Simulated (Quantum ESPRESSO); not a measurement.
## Strain and the band edges of Cd2SeS (invented, CuAu-ordered zincblende type)

Wanted: volume and shear deformation potentials of Cd2SeS (invented, CuAu-ordered zincblende type), with elastic constants from the same runs. The cell was relaxed beforehand at this level; its volume lies 3.3 % over that of the starting entry.

Calculated with Quantum ESPRESSO 7.5; DFT PBE, scalar-relativistic, plane waves, GBRV ultrasoft pseudopotentials.

## Step 1: Set-up

Symmetry: P-4m2, No. 115, tetragonal system. The conventional cell has a = 4.284 Å, b = 4.284 Å, c = 6.058 Å, α = 90.00°, β = 90.00°, γ = 90.00°. S has 4 Cd at 2.58 Å nearest. Se has 4 Cd at 2.67 Å nearest. Nearest to Cd lie 2 S at 2.58 Å and 2 Se at 2.67 Å. Farther neighbours and most contacts between anions are not listed.

## Step 2: Ground state

The self-consistent density of the unstrained cell, on which its band runs build.

scf.in

```
&CONTROL
  calculation = 'scf'
  prefix      = 'x'
  outdir      = './tmp'
  pseudo_dir  = './pseudo'
  tprnfor     = .true.
  tstress     = .true.
/
&SYSTEM
  ibrav       = 0
  nat         = 4
  ntyp        = 3
  ecutwfc     = 40.0
  ecutrho     = 240.0
  occupations = 'fixed'
  nbnd        = 20
/
&ELECTRONS
  conv_thr         = 1.0d-12
  mixing_beta      = 0.7
  electron_maxstep = 100
/
ATOMIC_SPECIES
 S      32.0600  S.upf
 Se     78.9710  Se.upf
 Cd    112.4140  Cd.upf
CELL_PARAMETERS angstrom
     4.284436359    0.000000000    0.000000000
     0.000000000    4.284436359    0.000000000
     0.000000000    0.000000000    6.058352114
ATOMIC_POSITIONS crystal
 S      0.000000000   0.000000000   0.000000000
 Se     0.500000000   0.500000000   0.500000000
 Cd     0.000000000   0.500000000   0.238028910
 Cd     0.500000000   0.000000000   0.761971090
K_POINTS automatic
 6 6 4 0 0 0
```

The run is started by

```bash
> OMP_NUM_THREADS=1 mpirun -n 4 pw.x -nk 4 -in scf.in > scf.out
```

Log:

```text
Program PWSCF v.7.5

     This program is part of the open-source Quantum ESPRESSO suite
     for quantum simulation of materials; please cite
         "P. Giannozzi et al., J. Phys.:Condens. Matter 21 395502 (2009);
         "P. Giannozzi et al., J. Phys.:Condens. Matter 29 465901 (2017);
         "P. Giannozzi et al., J. Chem. Phys. 152 154105 (2020);
     in publications or presentations arising from this work. More details at

     Message from routine setup:
[...]
Computing stress (Cartesian axis) and pressure

     negative rho (up, down):  4.399E-02 0.000E+00
          total   stress  (Ry/bohr**3)                   (kbar)     P=        0.85
   0.00000589   0.00000000   0.00000000            0.87        0.00        0.00
   0.00000000   0.00000589   0.00000000            0.00        0.87        0.00
   0.00000000   0.00000000   0.00000551            0.00        0.00        0.81

     Writing all to output data dir ./tmp/x.save/ :
     XML data file, charge density, pseudopotentials, collected wavefunctions

   JOB DONE.
[key lines of the parts left out:]
!    total energy              =    -297.33278651 Ry
convergence has been achieved in  13 iterations
```

Run time: 32 s. Hardware: 4 MPI ranks of Arm Neoverse N1, shared host; peak memory 0.12 GiB; 2.2 min of CPU time.

This step gave:

- free energy: -4045.4186 eV
- energy per atom: -1011.3547 eV
- volume per atom: 27.80 Å³
- pressure: 0.085 GPa
- gap on the ground-state mesh: 0.6842 eV

At this level the gap is 0.68 eV on the k-mesh of the self-consistent run, which can miss the band edges.

## Step 3: Curvature at the band edges

The curvature is taken from levels at small steps around each extremum, in 13 directions and at two step lengths.

bands.in

```
&CONTROL
  verbosity = 'high'
  calculation = 'bands'
  prefix      = 'x'
  outdir      = './tmp'
  pseudo_dir  = './pseudo'
/
&SYSTEM
  nbnd = 28
  ibrav       = 0
  nat         = 4
  ntyp        = 3
  ecutwfc     = 40.0
  ecutrho     = 240.0
  occupations = 'fixed'
/
&ELECTRONS
  diago_full_acc = .true.
  diago_thr_init = 1.0d-9
  conv_thr         = 1.0d-12
  mixing_beta      = 0.7
  electron_maxstep = 100
/
ATOMIC_SPECIES
 S      32.0600  S.upf
 Se     78.9710  Se.upf
 Cd    112.4140  Cd.upf
CELL_PARAMETERS angstrom
     4.284436359    0.000000000    0.000000000
     0.000000000    4.284436359    0.000000000
     0.000000000    0.000000000    6.058352114
ATOMIC_POSITIONS crystal
 S      0.000000000   0.000000000   0.000000000
 Se     0.500000000   0.500000000   0.500000000
 Cd     0.000000000   0.500000000   0.238028910
 Cd     0.500000000   0.000000000   0.761971090
K_POINTS crystal
 159
   0.000000000  0.000000000  0.000000000 1
   0.005455114  0.000000000  0.000000000 1
   0.000000000  0.005455114  0.000000000 1
   0.000000000  0.000000000  0.007713733 1
   0.003857348  0.003857348  0.000000000 1
   0.003857348 -0.003857348  0.000000000 1
   0.003857348  0.000000000  0.005454433 1
   0.003857348  0.000000000 -0.005454433 1
      [... 151 more points cut here ...]
```

The run is started by

```bash
> OMP_NUM_THREADS=1 mpirun -n 4 pw.x -nk 4 -in bands.in > bands.out
```

Log:

```text
[banner, memory and clock lines left out]
Program PWSCF v.7.5

     Atomic positions and unit cell read from directory:
     ./tmp/x.save/

     Message from routine setup:
     using ibrav=0 with symmetry is DISCOURAGED, use correct ibrav instead

     G-vector sticks info

     bravais-lattice index     =            0
     lattice parameter (alat)  =       8.0964  a.u.
     unit-cell volume          =     750.4789 (a.u.)^3
     number of atoms/cell      =            4
     number of atomic types    =            3
     number of electrons       =        36.00
[...]
13.7878  14.9829  14.9835  15.1399

          k = 0.0000 0.0055 0.0000 (  3227 PWs)   bands (ev):

[...]
13.7878  14.9829  14.9835  15.1399

          k = 0.0000 0.0000 0.0055 (  3227 PWs)   bands (ev):

[...]
13.7875  14.9832  14.9832  15.1399

     [... levels at further points cut ...]
          k = 0.0315-0.5315-0.3851 (  3193 PWs)   bands (ev):

[...]
-2.4042  -2.4022  -2.1807  -2.1015   0.6644   0.8708   3.8744   4.0917
     4.1764   4.4063   7.4239   7.6296  11.3600  11.4599  11.6187  11.6553
    11.8988  12.4553  15.1358  15.3606

     XML data file, pseudopotentials, collected wavefunctions
```

Run time: 98 s. Hardware: 4 MPI ranks; peak memory 0.09 GiB; 6.6 min of CPU time.

Numbers from this step:

- gap: 0.6842 eV
- least direct gap at the extrema: 0.6842 eV

Principal masses from central differences at 0.008 and 0.03 1/Å; none where several bands meet, where no mass tensor could be fitted or where the gap at the point is too small for a parabola; 0.04 and 0.08 1/Å away from Γ, extrapolated to zero step, since the plane-wave count jumps with k. Band extrema:

```
      band  point  k1    k2   k3  valleys in the zone  degeneracy  E - E_VBM (eV)  direct gap there (eV)  m1 (m_e)  m2 (m_e)  m3 (m_e)  DOS mass of one valley (m_e)  conductivity mass (m_e)  non-parabolicity (1/eV)
conduction      Γ   0     0    0                    1           1          0.6842                 0.6842    0.0774    0.0774    0.0802                        0.0783                   0.0783                      1.4
   valence      Γ   0     0    0                    1           2               0                 0.6842         -         -         -                             -                        -                        -
   valence      R   0  -0.5  0.5                    2           1         -0.4557                  2.919     0.227      2.98        18                           2.3                    0.627                        -
```

The refined gap is 0.684 eV, within a few meV of the value on the ground-state mesh.

## Step 4: Ground state of the strained cell: uniform, +1 %

Uniform scaling of the cell gives the volume potentials and the stiffness against it.

The cell differs from the one that the last finished run ended in (a 4.284 → 4.327 Å, b 4.284 → 4.327 Å, c 6.058 → 6.119 Å).

relax.in

```
&CONTROL
  calculation   = 'relax'
  prefix        = 'x'
  outdir        = './tmp'
  pseudo_dir    = './pseudo'
  tprnfor       = .true.
  tstress       = .true.
  forc_conv_thr = 1.5d-04
  etot_conv_thr = 1.0d-06
  nstep         = 40
/
&SYSTEM
  ibrav       = 0
  nat         = 4
  ntyp        = 3
  ecutwfc     = 40.0
  ecutrho     = 240.0
  occupations = 'fixed'
  nbnd        = 20
/
&ELECTRONS
  conv_thr         = 1.0d-10
  mixing_beta      = 0.7
  electron_maxstep = 100
/
&IONS
/
ATOMIC_SPECIES
 S      32.0600  S.upf
 Se     78.9710  Se.upf
 Cd    112.4140  Cd.upf
CELL_PARAMETERS angstrom
     4.327280723    0.000000000    0.000000000
     0.000000000    4.327280723    0.000000000
     0.000000000    0.000000000    6.118935635
ATOMIC_POSITIONS crystal
 S      0.000000000   0.000000000   0.000000000
 Se     0.500000000   0.500000000   0.500000000
 Cd     0.000000000   0.500000000   0.238028910
 Cd     0.500000000   0.000000000   0.761971090
K_POINTS automatic
 4 4 4 0 0 0
```

The run is started by

```bash
> OMP_NUM_THREADS=1 mpirun -n 4 pw.x -nk 4 -in relax.in > relax.out
```

Log:

```text
[banner, memory and clock lines left out]
Program PWSCF v.7.5

     Message from routine setup:
     using ibrav=0 with symmetry is DISCOURAGED, use correct ibrav instead

     G-vector sticks info

     bravais-lattice index     =            0
     lattice parameter (alat)  =       8.1774  a.u.
     unit-cell volume          =     773.2192 (a.u.)^3
     number of atoms/cell      =            4
     number of atomic types    =            3
     number of electrons       =        36.00
[...]
bfgs converged in   5 scf cycles and   4 bfgs steps
     (criteria: energy <  1.0E-06 Ry, force <  1.5E-04 Ry/Bohr)

     End of BFGS Geometry Optimization

     Final energy             =    -297.3303218805 Ry

     File ./tmp/x.bfgs deleted, as requested
Begin final coordinates

ATOMIC_POSITIONS (crystal)
[...]
Cd               0.0000000000        0.5000000000        0.2382839366
Cd               0.5000000000        0.0000000000        0.7617160634
End final coordinates

     XML data file, charge density, pseudopotentials, collected wavefunctions
[key lines of the parts left out:]
!    total energy              =    -297.33032188 Ry
convergence has been achieved in   6 iterations
```

It took 65 s on 4 MPI ranks; peak memory 0.15 GiB.

Hardly anything moved in the relaxation; the energy changed by under 0.2 meV an atom.

A gap read on the k-mesh alone can miss the band edges.

## Step 5: Strained cell: uniform, +1 %

The levels at the band extrema in this cell.

bands.in

```
&CONTROL
  verbosity = 'high'
  calculation   = 'bands'
  prefix        = 'x'
  outdir        = './tmp'
  pseudo_dir    = './pseudo'
/
&SYSTEM
  nbnd = 26
  ibrav       = 0
  nat         = 4
  ntyp        = 3
  ecutwfc     = 40.0
  ecutrho     = 240.0
  occupations = 'fixed'
/
&ELECTRONS
  diago_full_acc = .true.
  diago_thr_init = 1.0d-9
  conv_thr         = 1.0d-10
  mixing_beta      = 0.7
  electron_maxstep = 100
/
ATOMIC_SPECIES
 S      32.0600  S.upf
 Se     78.9710  Se.upf
 Cd    112.4140  Cd.upf
CELL_PARAMETERS angstrom
     4.327280723    0.000000000    0.000000000
     0.000000000    4.327280723    0.000000000
     0.000000000    0.000000000    6.118935635
ATOMIC_POSITIONS crystal
 S      0.000000000   0.000000000   0.000000000
 Se     0.500000000   0.500000000   0.500000000
 Cd     0.000000000   0.500000000   0.238283937
 Cd     0.500000000   0.000000000   0.761716063
K_POINTS crystal
 2
   0.000000000  0.000000000  0.000000000 1
   0.000000000  0.000000000  0.000000000 1
```

The run is started by

```bash
> OMP_NUM_THREADS=1 mpirun -n 4 pw.x -nk 4 -in bands.in > bands.out
```

Log:

```text
[banner, memory and clock lines left out]
Program PWSCF v.7.5

     Atomic positions and unit cell read from directory:
     ./tmp/x.save/

     Message from routine setup:
     using ibrav=0 with symmetry is DISCOURAGED, use correct ibrav instead

     Message from routine divide_et_impera:
     suboptimal parallelization: some nodes have no k-points

     G-vector sticks info

     bravais-lattice index     =            0
     lattice parameter (alat)  =       8.1774  a.u.
     unit-cell volume          =     773.2192 (a.u.)^3
     number of atoms/cell      =            4
[...]
k = 0.0000 0.0000 0.0000 (  3299 PWs)   bands (ev):

    -7.5409  -7.0908  -3.0618  -3.0618  -3.0593  -2.8882  -2.8214  -2.8214
    -2.7296  -2.7276  -2.6689  -2.3900   0.8322   2.8666   2.8666   4.5113
     4.5597   4.5597   5.1771   7.9961   8.4382  10.7267  10.7267  10.7338
    13.3285  14.4691

          k = 0.0000 0.0000 0.0000 (  3299 PWs)   bands (ev):

    -7.5409  -7.0908  -3.0618  -3.0618  -3.0593  -2.8882  -2.8214  -2.8214
    -2.7296  -2.7276  -2.6689  -2.3900   0.8322   2.8666   2.8666   4.5113
     4.5597   4.5597   5.1771   7.9961   8.4382  10.7267  10.7267  10.7338
    13.3285  14.4691

     XML data file, pseudopotentials, collected wavefunctions
```

Wall time 4.3 s (4 MPI ranks); peak memory 0.15 GiB.

From the highest filled level of the list; bands 1 to 18 are filled. Levels at the listed points:

```
k1  k2  k3  band 16 (eV)  band 17 (eV)  band 18 (eV)  band 19 (eV)  band 20 (eV)  band 21 (eV)
 0   0   0       -0.0485             0             0        0.6174         3.436         3.878
 0   0   0       -0.0485             0             0        0.6174         3.436         3.878
```

## Step 6: Ground state of the strained cell: uniform, -1 %

The same strain reversed: the difference of the two runs gives the linear term.

The cell differs from the one that the last finished run ended in (a 4.327 → 4.242 Å, b 4.327 → 4.242 Å, c 6.119 → 5.998 Å).

relax.in, as its differences from that of step 4:

```diff
@@ -32,5 +32,5 @@
 CELL_PARAMETERS angstrom
-     4.327280723    0.000000000    0.000000000
-     0.000000000    4.327280723    0.000000000
-     0.000000000    0.000000000    6.118935635
+     4.241591995    0.000000000    0.000000000
+     0.000000000    4.241591995    0.000000000
+     0.000000000    0.000000000    5.997768593
 ATOMIC_POSITIONS crystal
```

The run is started by

```bash
> OMP_NUM_THREADS=1 mpirun -n 4 pw.x -nk 4 -in relax.in > relax.out
```

Log:

```text
[banner, memory and clock lines left out]
Program PWSCF v.7.5

     Message from routine setup:
     using ibrav=0 with symmetry is DISCOURAGED, use correct ibrav instead

     G-vector sticks info

     bravais-lattice index     =            0
     lattice parameter (alat)  =       8.0154  a.u.
     unit-cell volume          =     728.1890 (a.u.)^3
     number of atoms/cell      =            4
     number of atomic types    =            3
     number of electrons       =        36.00
[...]
bfgs converged in   4 scf cycles and   3 bfgs steps
     (criteria: energy <  1.0E-06 Ry, force <  1.5E-04 Ry/Bohr)

     End of BFGS Geometry Optimization

     Final energy             =    -297.3292653989 Ry

     File ./tmp/x.bfgs deleted, as requested
Begin final coordinates

ATOMIC_POSITIONS (crystal)
[...]
Cd               0.0000000000        0.5000000000        0.2378964172
Cd               0.5000000000        0.0000000000        0.7621035828
End final coordinates

     XML data file, charge density, pseudopotentials, collected wavefunctions
[key lines of the parts left out:]
!    total energy              =    -297.32926540 Ry
convergence has been achieved in   6 iterations
```

It took 50 s on 4 MPI ranks; peak memory 0.15 GiB; 3.3 min of CPU time.

Hardly anything moved in the relaxation; the energy changed by under 0.2 meV an atom.

## Step 7: Strained cell: uniform, -1 %

bands.in, as its differences from that of step 5:

```diff
@@ -28,5 +28,5 @@
 CELL_PARAMETERS angstrom
-     4.327280723    0.000000000    0.000000000
-     0.000000000    4.327280723    0.000000000
-     0.000000000    0.000000000    6.118935635
+     4.241591995    0.000000000    0.000000000
+     0.000000000    4.241591995    0.000000000
+     0.000000000    0.000000000    5.997768593
 ATOMIC_POSITIONS crystal
@@ -34,4 +34,4 @@
  Se     0.500000000   0.500000000   0.500000000
- Cd     0.000000000   0.500000000   0.238283937
- Cd     0.500000000   0.000000000   0.761716063
+ Cd     0.000000000   0.500000000   0.237896417
+ Cd     0.500000000   0.000000000   0.762103583
 K_POINTS crystal
```

The run is started by

```bash
> OMP_NUM_THREADS=1 mpirun -n 4 pw.x -nk 4 -in bands.in > bands.out
```

Log:

```text
[banner, memory and clock lines left out]
Program PWSCF v.7.5

     Atomic positions and unit cell read from directory:
     ./tmp/x.save/

     Message from routine setup:
     using ibrav=0 with symmetry is DISCOURAGED, use correct ibrav instead

     Message from routine divide_et_impera:
     suboptimal parallelization: some nodes have no k-points

     G-vector sticks info

     bravais-lattice index     =            0
     lattice parameter (alat)  =       8.0154  a.u.
     unit-cell volume          =     728.1890 (a.u.)^3
     number of atoms/cell      =            4
[...]
k = 0.0000 0.0000 0.0000 (  3059 PWs)   bands (ev):

    -7.1509  -6.6407  -2.5298  -2.5298  -2.5270  -2.3353  -2.2409  -2.2409
    -2.1308  -2.1291  -2.0586  -1.7398   1.2854   3.3820   3.3820   5.2209
     5.2711   5.2711   6.0112   8.6135   9.2376  11.4432  11.4432  11.4534
    14.2847  15.5274

          k = 0.0000 0.0000 0.0000 (  3059 PWs)   bands (ev):

    -7.1509  -6.6407  -2.5298  -2.5298  -2.5270  -2.3353  -2.2409  -2.2409
    -2.1308  -2.1291  -2.0586  -1.7398   1.2854   3.3820   3.3820   5.2209
     5.2711   5.2711   6.0112   8.6135   9.2376  11.4432  11.4432  11.4534
    14.2847  15.5274

     XML data file, pseudopotentials, collected wavefunctions
```

Wall time 4.3 s (4 MPI ranks); peak memory 0.15 GiB; 17 s of CPU time.

From the highest filled level of the list; bands 1 to 18 are filled. Levels at the listed points:

```
k1  k2  k3  band 16 (eV)  band 17 (eV)  band 18 (eV)  band 19 (eV)  band 20 (eV)  band 21 (eV)
 0   0   0       -0.0502             0             0        0.7402         3.342         3.966
 0   0   0       -0.0502             0             0        0.7402         3.342         3.966
```

## Step 8: Ground state of the strained cell: along x, +1 %

A stretch along x gives the potentials and stresses for that axis.

The cell differs from the one that the last finished run ended in (a 4.242 → 4.327 Å, b 4.242 → 4.284 Å, c 5.998 → 6.058 Å).

relax.in, as its differences from that of step 6:

```diff
@@ -32,5 +32,5 @@
 CELL_PARAMETERS angstrom
-     4.241591995    0.000000000    0.000000000
-     0.000000000    4.241591995    0.000000000
-     0.000000000    0.000000000    5.997768593
+     4.327280723    0.000000000    0.000000000
+     0.000000000    4.284436359    0.000000000
+     0.000000000    0.000000000    6.058352114
 ATOMIC_POSITIONS crystal
```

The run is started by

```bash
> OMP_NUM_THREADS=1 mpirun -n 4 pw.x -nk 4 -in relax.in > relax.out
```

Log:

```text
[banner, memory and clock lines left out]
Program PWSCF v.7.5

     Message from routine setup:
     using ibrav=0 with symmetry is DISCOURAGED, use correct ibrav instead

     G-vector sticks info

     bravais-lattice index     =            0
     lattice parameter (alat)  =       8.1774  a.u.
     unit-cell volume          =     757.9837 (a.u.)^3
     number of atoms/cell      =            4
     number of atomic types    =            3
     number of electrons       =        36.00
[...]
bfgs converged in   6 scf cycles and   5 bfgs steps
     (criteria: energy <  1.0E-06 Ry, force <  1.5E-04 Ry/Bohr)

     End of BFGS Geometry Optimization

     Final energy             =    -297.3309441991 Ry

     File ./tmp/x.bfgs deleted, as requested
Begin final coordinates

ATOMIC_POSITIONS (crystal)
[...]
Cd               0.0000000000        0.5000000000        0.2390703839
Cd               0.5000000000        0.0000000000        0.7628989103
End final coordinates

     XML data file, charge density, pseudopotentials, collected wavefunctions
[key lines of the parts left out:]
!    total energy              =    -297.33094420 Ry
convergence has been achieved in   5 iterations
```

Run time: 1.8 min. Hardware: 4 MPI ranks; peak memory 0.15 GiB; 7 min of CPU time.

Relaxation path:

```
step  energy less that of the first step (eV)  largest force (eV/Å)
   1                                   0.0000                0.0532
   2                                  -0.0002                0.0433
   3                                  -0.0003                0.0332
   4                                  -0.0005                0.0185
   5                                  -0.0006                0.0022
   6                                  -0.0006                0.0018
```

The relaxed structure:

```cif
data_structure
_symmetry_space_group_name_H-M 'P 1'
_symmetry_Int_Tables_number 1
_cell_length_a 4.3273
_cell_length_b 4.2844
_cell_length_c 6.0584
_cell_angle_alpha 90.000
_cell_angle_beta 90.000
_cell_angle_gamma 90.000
_cell_volume 112.32
loop_
_atom_site_label
_atom_site_type_symbol
_atom_site_fract_x
_atom_site_fract_y
_atom_site_fract_z
_atom_site_occupancy
S1 S 0.00000 0.00000 0.99907 1
Se2 Se 0.50000 0.50000 0.49896 1
Cd3 Cd 0.00000 0.50000 0.23907 1
Cd4 Cd 0.50000 0.00000 0.76290 1
```

First to last step the energy falls by 0.001 eV; the largest move, 0.006 Å, is that of Cd3 and 1 other atom alike.

(Part 1 of 2 ends here.)

[Launcher and loader lines and one remark on files are left out of these logs.]

[Logs are printed without paths, hosts, clocks, repeated set-up lines and the standing remarks that a program may print on its own settings, such as how far it seeks lower states.]

[Hosts, paths, dates, database ids (printed as entryN), source tags and the programs' standing remarks are cut or masked in the printed files.]
